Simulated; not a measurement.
# λ, α²F and ρ(T) of BaZnCu in the AlB2 type

The plan: relax BaZnCu in the AlB2 type, check its phonons, and, if the lattice is stable, compute its Eliashberg function and ρ(T).

Method: DFT PBE, scalar-relativistic, plane waves, PAW; PAW set soft_1.

The structure was built from a prototype and need not be the compound's stable phase.

## 1. Set-up

Symmetry: P-6m2, No. 187, hexagonal system. Conventional cell: a = 4.628 Å, b = 4.628 Å, c = 4.859 Å, α = 90.00°, β = 90.00°, γ = 120.00°. Ba has 6 Cu at 3.61 Å and 6 Zn at 3.61 Å nearest. Nearest to Zn lie 3 Cu at 2.67 Å and 6 Ba at 3.61 Å. Nearest to Cu lie 3 Zn at 2.67 Å and 6 Ba at 3.61 Å. Farther neighbours are not listed.

## 2. Relaxation

The structure is brought to rest under this functional.

The input, input.yaml:

```yaml
crystal:
  lattice:
    - [4.62807, 0.0, 0.0]
    - [-2.31404, 4.00803, 0.0]
    - [0.0, 0.0, 4.85947]
  atoms:
    - { symbol: Ba, position: [0.0, 0.0, 0.0] }
    - { symbol: Zn, position: [0.33333333, 0.66666667, 0.5] }
    - { symbol: Cu, position: [0.66666667, 0.33333333, 0.5] }
kpoints:
  mp_grid: { grid: [9, 9, 6] }
hamiltonian:
  xc: pbe
  pseudopotentials: { kind: paw, paw: { folder: soft_1 } }
scf:
  occupations: { method: gaussian, width: 0.1 }
output:
  forces: true
  stress: true
  eigenvalues: true
relax:
  adjacent_minimum: "off"
  f_tol: 0.005
  max_steps: 80
  cell: { stress_tol: 0.05 }
```

Started as:

```console
> dft run input.yaml --threads 4 --pin off --max-ram 12288MiB --backend cpu --events-out ev --progress --plain --runs-dir out
```

Numbers of over 12 decimals in the logs are rounded to 6 here.

What it wrote:

```text
Engine: dft, aarch64-unknown-linux-gnu
Pseudopotentials: kind: paw
Pseudopotential: Ba, paw, valence charge 10, recommended cutoff 420 eV (normal), soft_1/Ba.paw
Pseudopotential: Zn, paw, valence charge 12, recommended cutoff 420 eV (normal), soft_1/Zn.paw
Pseudopotential: Cu, paw, valence charge 19, recommended cutoff 420 eV (normal), soft_1/Cu.paw
Functional definition: PBE
  parameter kappa = 0.804
  parameter beta = 0.066725
  exchange = pbe_x(kappa = kappa, mu = beta*pi^2/3)
  correlation = pbe_c(beta = beta)
Crystal: 3 atoms, lattice volume = 90.140 Å³
Basis set: ecut = 420 eV, 1739 PW (Γ), exchange–correlation on 64×64×72 points (8 copies of the dense FFT grid, shifted against one another)
Bands: 25, of which v1, the nominal top of the filled ones, is band 21 counted from 1 (20 counted from 0)
Symmetry: 12 space group operations
Space group: P-6m2 (ITA 187), of the structure as read, at distance tolerance 4.5e-5 Å
k-points: 48 of 486 (time reversal used)
Non-local potential: Ba, projectors of the file, l = 0: 3, l = 1: 2, l = 2: 2, l = 3: 2
Non-local potential: Zn, projectors of the file, l = 0: 2, l = 1: 2, l = 2: 3, l = 3: 1
Non-local potential: Cu, projectors of the file, l = 0: 3, l = 1: 2, l = 2: 3, l = 3: 1
PAW form: soft (Blöchl's): semilocal exchange-correlation on the pseudo side does not see the compensation charge
PAW one-centre angular grid: Ba, 194 points (default); XC on 64 Gauss nodes
PAW one-centre angular grid: Zn, 590 points (default); XC on 64 Gauss nodes
PAW one-centre angular grid: Cu, 590 points (default); XC on 64 Gauss nodes
Initial density: superposition of atomic densities (chi_scale 0.1, normalization cell, long waves kept (reshape's long-wave potential 0.00 eV rms))
Initial wavefunctions: pseudopotential atomic-orbital guess
Functional: x = pbe(κ = 0.804, μ = 0.219515), c = pbe(β = 0.066725)
SCF iter   1: F=—  HF=-15910.124109 eV  |F-HF|=—  |Δ(HF+E_count)|=         —  Δρ=7.74e-1  dr2=4.92e2  ethr=3.10e-3  ⟨swp⟩=9.0  Hψ=6863  notcnv=0
preconditioner: auto → Kerker (q_TF=auto, 2.393 Å⁻¹)  [metal: Δε(μ)=0.003 eV  Ē_g=7.546 eV  σ=0.100 eV  W_gap=0.02  n_scr=20 (ndim 8)  ℏωp=21.8 eV  f_vac=0.000  D(μ)=11.29/eV (n_scr^D=162)]
SCF iter   2: F=—  HF=-15894.455189 eV  |F-HF|=—  |Δ(HF+E_count)|=    1.57e1  Δρ=1.61e-1  dr2=2.17e1  ethr=3.10e-3  ⟨swp⟩=4.1  Hψ=3390  notcnv=0  defer=1
SCF iter   3: F=—  HF=-15894.321973 eV  |F-HF|=—  |Δ(HF+E_count)|=   1.33e-1  Δρ=8.23e-2  dr2=6.13e0  ethr=3.10e-3  ⟨swp⟩=3.1  Hψ=2337  notcnv=0  defer=10
SCF iter   4: F=—  HF=-15894.458197 eV  |F-HF|=—  |Δ(HF+E_count)|=   1.36e-1  Δρ=4.98e-2  dr2=2.30e0  ethr=3.10e-3  ⟨swp⟩=2.2  Hψ=2044  notcnv=0  defer=10
SCF iter   5: F=—  HF=-15894.346038 eV  |F-HF|=—  |Δ(HF+E_count)|=   1.12e-1  Δρ=3.42e-2  dr2=1.20e0  ethr=3.10e-3  ⟨swp⟩=1.5  Hψ=1568  notcnv=0  defer=10
SCF iter   6: F=—  HF=-15894.233915 eV  |F-HF|=—  |Δ(HF+E_count)|=   1.12e-1  Δρ=1.36e-2  dr2=2.10e-1  ethr=2.93e-3  ⟨swp⟩=2.1  Hψ=1407  notcnv=0  defer=12
SCF iter   7: F=—  HF=-15894.212523 eV  |F-HF|=—  |Δ(HF+E_count)|=   2.14e-2  Δρ=7.48e-3  dr2=5.13e-2  ethr=5.12e-4  ⟨swp⟩=1.8  Hψ=1593  notcnv=0  defer=13
SCF iter   8: F=—  HF=-15894.208185 eV  |F-HF|=—  |Δ(HF+E_count)|=   4.34e-3  Δρ=4.11e-3  dr2=1.61e-2  ethr=1.25e-4  ⟨swp⟩=1.0  Hψ=1236  notcnv=0  defer=14
SCF iter   9: F=—  HF=-15894.206256 eV  |F-HF|=—  |Δ(HF+E_count)|=   1.93e-3  Δρ=1.25e-3  dr2=1.28e-3  ethr=3.93e-5  ⟨swp⟩=1.9  Hψ=1316  notcnv=0  defer=14
SCF iter  10: F=—  HF=-15894.206128 eV  |F-HF|=—  |Δ(HF+E_count)|=   1.28e-4  Δρ=1.48e-4  dr2=1.54e-5  ethr=3.13e-6  ⟨swp⟩=2.0  Hψ=1509  notcnv=0  defer=14
SCF iter  11: F=—  HF=-15894.206127 eV  |F-HF|=—  |Δ(HF+E_count)|=   8.29e-7  Δρ=2.91e-5  dr2=1.07e-6  ethr=3.75e-8  ⟨swp⟩=2.4  Hψ=1778  notcnv=0  defer=14
SCF iter  12: F=—  HF=-15894.206127 eV  |F-HF|=—  |Δ(HF+E_count)|=   1.19e-7  Δρ=1.55e-5  dr2=2.62e-7  ethr=2.60e-9  ⟨swp⟩=2.0  Hψ=1600  notcnv=0  defer=14
SCF iter  13: F=-15894.206127 eV  HF=-15894.206127 eV  |F-HF|=8.98e-9  |Δ(HF+E_count)|=   1.42e-8  Δρ=6.36e-6  dr2=4.62e-8  ethr=2.44e-10  ⟨swp⟩=8.6  Hψ=6091  notcnv=0
SCF 1 converged in 13 iterations: F = -15894.206127 eV  dr2 = 4.62e-8
  greatest PAW one-centre occupation: 1.000 electrons in one spin orbital (limit 2), on the Cu atom at site 2 (counted from 0), in its partial waves of l = 0
relax step   1: F+E_penalty+E_count = -15894.20612703 eV  Δ(F+E_penalty+E_count) = +0.000e0 eV  max|allowed force component| = 5.551e-17 eV/Å  Δτ_max = 0.0000 Å  P = -2.788 GPa  Ω = 90.140 Å³  (13 SCF iters, dr2 threshold 1.00e-7 eV, accepted)
Crystal: 3 atoms, lattice volume = 84.187 Å³
Basis set: ecut = 420 eV, 1641 PW (Γ), exchange–correlation on 64×64×72 points (8 copies of the dense FFT grid, shifted against one another)
Initial density: handed on by an earlier stage of this run
Initial wavefunctions: those handed on with the density
iter 1 solved again at ethr=7.34e-4 eV; its pass at ethr=3.10e-3 eV (dr2=3.01e-1 eV) is discarded
SCF iter   1: F=—  HF=-15894.324306 eV  |F-HF|=—  |Δ(HF+E_count)|=         —  Δρ=2.05e-2  dr2=3.04e-1  ethr=7.34e-4  ⟨swp⟩=1.0  Hψ=6792  notcnv=0
preconditioner: auto → Kerker (q_TF=auto, 2.420 Å⁻¹)  [metal: Δε(μ)=0.050 eV  Ē_g=8.130 eV  σ=0.100 eV  W_gap=0.27  n_scr=20 (ndim 8)  ℏωp=22.5 eV  f_vac=0.000  D(μ)=2.00/eV (n_scr^D=8)]
SCF iter   2: F=—  HF=-15894.289706 eV  |F-HF|=—  |Δ(HF+E_count)|=   3.46e-2  Δρ=3.28e-3  dr2=2.18e-2  ethr=7.34e-4  ⟨swp⟩=2.0  Hψ=1673  notcnv=0
SCF iter   3: F=—  HF=-15894.284203 eV  |F-HF|=—  |Δ(HF+E_count)|=   5.50e-3  Δρ=2.67e-3  dr2=1.22e-2  ethr=5.32e-5  ⟨swp⟩=2.0  Hψ=1800  notcnv=0
SCF iter   4: F=—  HF=-15894.282488 eV  |F-HF|=—  |Δ(HF+E_count)|=   1.71e-3  Δρ=8.69e-4  dr2=1.32e-3  ethr=2.98e-5  ⟨swp⟩=2.0  Hψ=1451  notcnv=0  defer=2
SCF iter   5: F=—  HF=-15894.283025 eV  |F-HF|=—  |Δ(HF+E_count)|=   5.36e-4  Δρ=1.54e-3  dr2=1.07e-3  ethr=3.22e-6  ⟨swp⟩=2.0  Hψ=1784  notcnv=0  defer=2
SCF iter   6: F=—  HF=-15894.282456 eV  |F-HF|=—  |Δ(HF+E_count)|=   5.69e-4  Δρ=2.01e-4  dr2=4.26e-5  ethr=2.60e-6  ⟨swp⟩=2.0  Hψ=1454  notcnv=0  defer=2
SCF iter   7: F=—  HF=-15894.282480 eV  |F-HF|=—  |Δ(HF+E_count)|=   2.42e-5  Δρ=1.47e-4  dr2=1.38e-5  ethr=1.04e-7  ⟨swp⟩=2.0  Hψ=1782  notcnv=0  defer=2
SCF iter   8: F=—  HF=-15894.282478 eV  |F-HF|=—  |Δ(HF+E_count)|=   1.89e-6  Δρ=1.76e-5  dr2=3.83e-7  ethr=3.37e-8  ⟨swp⟩=2.0  Hψ=1761  notcnv=0  defer=2
SCF iter   9: F=-15894.282478 eV  HF=-15894.282478 eV  |F-HF|=2.55e-8  |Δ(HF+E_count)|=   4.23e-8  Δρ=8.34e-6  dr2=6.48e-8  ethr=7.32e-10  ⟨swp⟩=6.8  Hψ=5614  notcnv=0
[...]
SCF iter   2: F=—  HF=-15894.298215 eV  |F-HF|=—  |Δ(HF+E_count)|=   1.51e-2  Δρ=2.00e-3  dr2=7.57e-3  ethr=3.04e-4  ⟨swp⟩=2.0  Hψ=1450  notcnv=0
SCF iter   3: F=—  HF=-15894.295882 eV  |F-HF|=—  |Δ(HF+E_count)|=   2.33e-3  Δρ=1.77e-3  dr2=4.99e-3  ethr=1.85e-5  ⟨swp⟩=2.0  Hψ=1509  notcnv=0
SCF iter   4: F=—  HF=-15894.295185 eV  |F-HF|=—  |Δ(HF+E_count)|=   6.96e-4  Δρ=6.42e-4  dr2=5.38e-4  ethr=1.22e-5  ⟨swp⟩=2.0  Hψ=1491  notcnv=0
SCF iter   5: F=—  HF=-15894.295472 eV  |F-HF|=—  |Δ(HF+E_count)|=   2.87e-4  Δρ=1.03e-3  dr2=4.71e-4  ethr=1.31e-6  ⟨swp⟩=2.0  Hψ=1823  notcnv=0
SCF iter   6: F=—  HF=-15894.295197 eV  |F-HF|=—  |Δ(HF+E_count)|=   2.76e-4  Δρ=1.26e-4  dr2=1.77e-5  ethr=1.15e-6  ⟨swp⟩=2.0  Hψ=1795  notcnv=0
SCF iter   7: F=—  HF=-15894.295211 eV  |F-HF|=—  |Δ(HF+E_count)|=   1.42e-5  Δρ=8.97e-5  dr2=5.12e-6  ethr=4.31e-8  ⟨swp⟩=2.0  Hψ=1792  notcnv=0
SCF iter   8: F=—  HF=-15894.295210 eV  |F-HF|=—  |Δ(HF+E_count)|=   4.05e-7  Δρ=2.12e-5  dr2=3.42e-7  ethr=1.25e-8  ⟨swp⟩=2.0  Hψ=1870  notcnv=0
SCF iter   9: F=-15894.295211 eV  HF=-15894.295211 eV  |F-HF|=1.56e-8  |Δ(HF+E_count)|=   8.09e-8  Δρ=4.94e-6  dr2=3.09e-8  ethr=7.32e-10  ⟨swp⟩=6.1  Hψ=5352  notcnv=0
SCF 3 converged in 9 iterations: F = -15894.295211 eV  dr2 = 3.09e-8
relax step   3: F+E_penalty+E_count = -15894.29521051 eV  Δ(F+E_penalty+E_count) = -1.273e-2 eV  max|allowed force component| = 2.313e-17 eV/Å  Δτ_max = 0.0000 Å  P = +0.266 GPa  Ω = 80.436 Å³  energy of the carried Pulay correction = +2.470e-3 eV  (9 SCF iters, dr2 threshold 3.00e-7 eV, accepted)
[...]
relax step   4: F+E_penalty+E_count = -15894.29582619 eV  Δ(F+E_penalty+E_count) = -6.157e-4 eV  max|allowed force component| = 5.089e-17 eV/Å  Δτ_max = 0.0000 Å  P = +0.021 GPa  Ω = 80.967 Å³  energy of the carried Pulay correction = +2.325e-3 eV  (7 SCF iters, dr2 threshold 3.00e-7 eV, accepted)
[...]
relax step   5: F+E_penalty+E_count = -15894.29626216 eV  Δ(F+E_penalty+E_count) = -4.360e-4 eV  max|allowed force component| = 1.773e-17 eV/Å  Δτ_max = 0.0000 Å  P = +0.002 GPa  Ω = 80.892 Å³  energy of the carried Pulay correction = +2.339e-3 eV  (6 SCF iters, dr2 threshold 3.01e-8 eV, accepted)
[...]
relax step   6: F+E_penalty+E_count = -15894.29632352 eV  Δ(F+E_penalty+E_count) = -6.135e-5 eV  max|allowed force component| = 1.149e-16 eV/Å  Δτ_max = 0.0000 Å  P = +0.001 GPa  Ω = 80.843 Å³  energy of the carried Pulay correction = +2.350e-3 eV  (10 SCF iters, accepted)
Basis set: ecut = 420 eV, 1581 PW (Γ), exchange–correlation on 64×64×64 points (8 copies of the dense FFT grid, shifted against one another)
Initial wavefunctions: pseudopotential atomic-orbital guess (no wavefunctions were taken with the density)
iter 1 solved again at ethr=1.44e-6 eV; its pass at ethr=3.10e-3 eV (dr2=5.92e-4 eV) is discarded
SCF iter   1: F=—  HF=-15894.293848 eV  |F-HF|=—  |Δ(HF+E_count)|=         —  Δρ=1.92e-4  dr2=1.02e-5  ethr=1.44e-6  ⟨swp⟩=2.7  Hψ=8510  notcnv=0
preconditioner: auto → Kerker (q_TF=auto, 2.436 Å⁻¹)  [metal: Δε(μ)=0.041 eV  Ē_g=8.389 eV  σ=0.100 eV  W_gap=0.23  n_scr=20 (ndim 8)  ℏωp=23.0 eV  f_vac=0.000  D(μ)=2.06/eV (n_scr^D=20)]
SCF iter   2: F=—  HF=-15894.293854 eV  |F-HF|=—  |Δ(HF+E_count)|=   6.24e-6  Δρ=3.13e-4  dr2=4.11e-5  ethr=2.50e-8  ⟨swp⟩=2.0  Hψ=2183  notcnv=0
SCF iter   3: F=—  HF=-15894.293855 eV  |F-HF|=—  |Δ(HF+E_count)|=   8.18e-7  Δρ=4.74e-5  dr2=3.99e-7  ethr=2.50e-8  ⟨swp⟩=2.0  Hψ=1794  notcnv=0
SCF iter   4: F=—  HF=-15894.293855 eV  |F-HF|=—  |Δ(HF+E_count)|=   1.62e-7  Δρ=1.70e-5  dr2=1.08e-7  ethr=9.74e-10  ⟨swp⟩=2.0  Hψ=2187  notcnv=0
SCF iter   5: F=—  HF=-15894.293855 eV  |F-HF|=—  |Δ(HF+E_count)|=   3.56e-7  Δρ=7.39e-6  dr2=2.18e-8  ethr=2.63e-10  ⟨swp⟩=2.0  Hψ=1799  notcnv=0
SCF iter   6: F=—  HF=-15894.293855 eV  |F-HF|=—  |Δ(HF+E_count)|=   8.22e-9  Δρ=4.88e-6  dr2=1.19e-8  ethr=5.32e-11  ⟨swp⟩=2.0  Hψ=2177  notcnv=0
SCF iter   7: F=—  HF=-15894.293855 eV  |F-HF|=—  |Δ(HF+E_count)|=   3.19e-9  Δρ=8.92e-7  dr2=6.01e-10  ethr=2.90e-11  ⟨swp⟩=2.0  Hψ=1733  notcnv=0
SCF iter   8: F=—  HF=-15894.293855 eV  |F-HF|=—  |Δ(HF+E_count)|=  3.82e-11  Δρ=2.26e-7  dr2=4.69e-11  ethr=1.47e-12  ⟨swp⟩=2.0  Hψ=2135  notcnv=0
SCF iter   9: F=-15894.293855 eV  HF=-15894.293855 eV  |F-HF|=1.82e-12  |Δ(HF+E_count)|=  3.64e-12  Δρ=9.58e-8  dr2=1.05e-11  ethr=1.00e-12  ⟨swp⟩=5.2  Hψ=5010  notcnv=0
SCF 7 converged in 9 iterations: F = -15894.293855 eV  dr2 = 1.05e-11
relax step   7: F+E_penalty+E_count = -15894.29385506 eV  Δ(F+E_penalty+E_count) = +2.468e-3 eV  max|allowed force component| = 8.095e-17 eV/Å  Δτ_max = 0.0000 Å  P = +0.000 GPa  Ω = 80.843 Å³  stress off target by 1.08e-2 GPa  SCF on the basis re-selected at this cell (its energy is not comparable with the rows above)  (9 SCF iters)
basis re-selected at this cell: Δ(F+E_penalty+E_count) = +2.468e-3 eV, ΔP = -0.000 GPa vs the last step (what re-selecting the basis moved, of the pressure what is left beyond the Pulay correction that the steps carried, after the strain that the cell walked since its last selection, with what the two solves' SCF thresholds leave and, on support functions, any second-order correction that the steps lacked; it is no measure of the basis error at this ecutwfc). The dense FFT grid was sized anew with the basis: this SCF ran on 32×32×32 points, the steps before it on 32×32×36, so part of this shift can come from that change (see relax.cell in the input reference). [rest of the remark cut]
SCF converged after 9 iterations
Free energy (F): -15894.293855 eV
Harris-Foulkes:  -15894.293855 eV  (|F-HF|=1.82e-12)
Internal energy: -15894.283549 eV  (E = F + TS)
E sigma→0 (E₀):  -15894.288702 eV
Entropy (-TS):   -0.010306 eV (-3.435 meV/atom)
Fermi energy:    8.947982 eV
--- Per-component energies (eV) ---
  E_band       = -526.530914
  E_kinetic    = 568.124289
  E_local      = -8891.238163  (includes V_loc(G=0)·N_el)
  E_nonlocal   = 1804.288197
  E_hartree    = 3733.644310
  E_xc         = -343.303372
  E_vxc        = -265.041422  (∫ρ·V_xc dr)
  E_paw        = -8911.080486  (= ΣΔE_a)
  E_vpaw       = -1209.953390  (= ΣTr[D̂ρ^β])
  E_aug_tail   = 0.000752  (compensation charges beyond the density's cutoff)
  E_ewald      = -3854.719076
  E_smearing   = -0.010306  (= −TS)
  E_closure    = 0.000000  (closes the sum)
  Σ components = -15894.293855   (vs F -15894.293855, Δ=0.00e0)
--- Forces (eV/Å), atoms counted from 1 ---
  atom   1  Ba    -0.00000000     0.00000000     0.00000000
  atom   2  Zn     0.00000000    -0.00000000     0.00000000
  atom   3  Cu    -0.00000000     0.00000000     0.00000000
  max |Σ_I F_I| component: 9.02e-17 eV/Å
--- Stress (GPa, compression-positive) ---
        0.005711       0.000000       0.000000
        0.000000       0.005711       0.000000
        0.000000       0.000000      -0.010776
  P = ⅓ Tr σ = 0.0002 GPa (0.002 kbar)
--- Band table (eV; the first three rows and the last of 48) ---
  k-point 0: bands = [... 17 lower, 6.2546, 6.2546, 9.7358, 9.8481, 9.8481, 10.6135, 11.8566, 13.2220]
  k-point 1: bands = [... 17 lower, 6.2538, 6.2538, 8.8446, 10.0601, 10.0601, 11.1429, 12.0285, 12.4509]
  k-point 2: bands = [... 17 lower, 6.2405, 6.2405, 7.4801, 10.6717, 10.6717, 11.7281, 11.7281, 12.2366]
  k-point 47: bands = [... 17 lower, 6.3335, 6.3583, 6.5733, 9.2066, 9.2281, 9.5880, 13.3207, 14.1989]
--- Relaxed structure (6 steps of the walk, 6 accepted, 1 SCFs on fresh bases) ---
  F+E_penalty+E_count = -15894.29385506 eV   max|allowed force component| = 8.095e-17 eV/Å   (the final SCF, on the basis selected at the relaxed cell)
  cell:  # Å, volume = 80.8427 Å³
    - [4.518439, 2.8183678576524684e-6, 0.0]
    - [-2.259222, 3.913082, 0.0]
    - [0.0, 0.0, 4.572284]
  atoms:
    - { symbol: Ba, position: [0, 0, 0.0] }
    - { symbol: Zn, position: [0.333333, 0.666667, 0.5] }
    - { symbol: Cu, position: [0.666667, 0.333333, 0.5] }
```

The job ended after 24 s (4 threads of Arm Neoverse V2, shared host; peak memory 0.46 GiB).

Relaxation path:

```
step  energy less that of the first step (eV)  largest force component (eV/Å)  pressure (GPa)  volume (Å³)
   1                                   0.0000                          0.0000           -2.79        90.14
   2                                  -0.0764                          0.0000           -1.13        84.19
   3                                  -0.0891                          0.0000            0.27        80.44
   4                                  -0.0897                          0.0000            0.02        80.97
   5                                  -0.0901                          0.0000            0.00        80.89
   6                                  -0.0902                          0.0000            0.00        80.84
  7*                                  -0.0877                          0.0000            0.00        80.84
```

Relaxation steps marked * repeat the geometry before them on a plane-wave basis chosen anew for their cell, so energy and pressure can jump there.

Forces are held to the 12 operations that the run works with; a distortion that breaks them can't arise in this run.

```
conventional cell, symmetrised  before  after   change
                         a (Å)   4.628  4.518   -2.4 %
                         b (Å)   4.628  4.518   -2.4 %
                         c (Å)   4.859  4.572   -5.9 %
              volume (Å³/atom)   30.05  26.95  -10.3 %
```

The relaxed structure:

```xyz
3
Lattice="4.5184 0.0000 0.0000 -2.2592 3.9131 0.0000 0.0000 0.0000 4.5723" Properties=species:S:1:pos:R:3 pbc="T T T"
Ba    0.0000    0.0000    0.0000
Zn    0.0000    2.6087    2.2861
Cu    2.2592    1.3044    2.2861
```

Numbers from this step:

* pressure: 2.15e-4 GPa
* volume per atom: 26.95 Å³/atom
* metallic on mesh: yes
* gap on the k-mesh: 0 eV

The largest force is now zero by symmetry and the largest stress component 0.011 GPa.

## 3. Relaxing cell and atoms

The relaxation is repeated from the new cell as a check.

input.yaml, the sections that differ from step 2:

```yaml
crystal:
  lattice:
    - [4.5184390227, 2.8184e-06, 0.0]
    - [-2.2592219521, 3.9130815699, 0.0]
    - [0.0, 0.0, 4.5722836673]
  atoms:
    - { symbol: Ba, position: [0.0, 0.0, 0.0] }
    - { symbol: Zn, position: [0.3333333333, 0.6666666667, 0.5] }
    - { symbol: Cu, position: [0.6666666667, 0.3333333333, 0.5] }
# kpoints, hamiltonian, scf, output, relax: as in step 2
```

What it wrote:

```text
[the first part of the log is left out]
  E_vxc        = -265.041413  (∫ρ·V_xc dr)
  E_paw        = -8911.080509  (= ΣΔE_a)
  E_vpaw       = -1209.953490  (= ΣTr[D̂ρ^β])
  E_aug_tail   = 0.000752  (compensation charges beyond the density's cutoff)
  E_ewald      = -3854.719076
  E_smearing   = -0.010306  (= −TS)
  E_closure    = 0.000000  (closes the sum)
  Σ components = -15894.293855   (vs F -15894.293855, Δ=0.00e0)
[...]
--- Stress (GPa, compression-positive) ---
        0.005712       0.000000       0.000000
        0.000000       0.005712       0.000000
        0.000000       0.000000      -0.010774
  P = ⅓ Tr σ = 0.0002 GPa (0.002 kbar)
--- Band table (eV; the first three rows and the last of 48) ---
[...]
--- Relaxed structure (1 steps of the walk, 1 accepted, 1 SCFs on fresh bases) ---
[...]
cell:  # Å, volume = 80.8427 Å³
    - [4.518439, 2.818367669671339e-6, 0.0]
    - [-2.259222, 3.913082, 0.0]
    - [0.0, 0.0, 4.5722836673]
  atoms:
    - { symbol: Ba, position: [0.0, 0.0, 0.0] }
    - { symbol: Zn, position: [0.333333, 0.666667, 0.500000] }
    - { symbol: Cu, position: [0.666667, 0.333333, 0.500000] }
```

Elapsed: 6.7 s, on 4 threads; peak memory 0.44 GiB.

Little changed from the start: no atom moved by 0.005 Å and no cell edge by 0.1 %.

This step gave:

```
pressure : 2.17e-4 GPa
```

The largest force is now zero by symmetry and the largest stress component 0.011 GPa.

[end of part 1 of 4]

[Logs are printed without paths, hosts, clocks, repeated set-up lines and the standing remarks that a program may print on its own settings, such as how far it seeks lower states.]

[Hosts, paths, dates, database ids (printed as entryN), source tags and the programs' standing remarks are cut or masked in the printed files.]
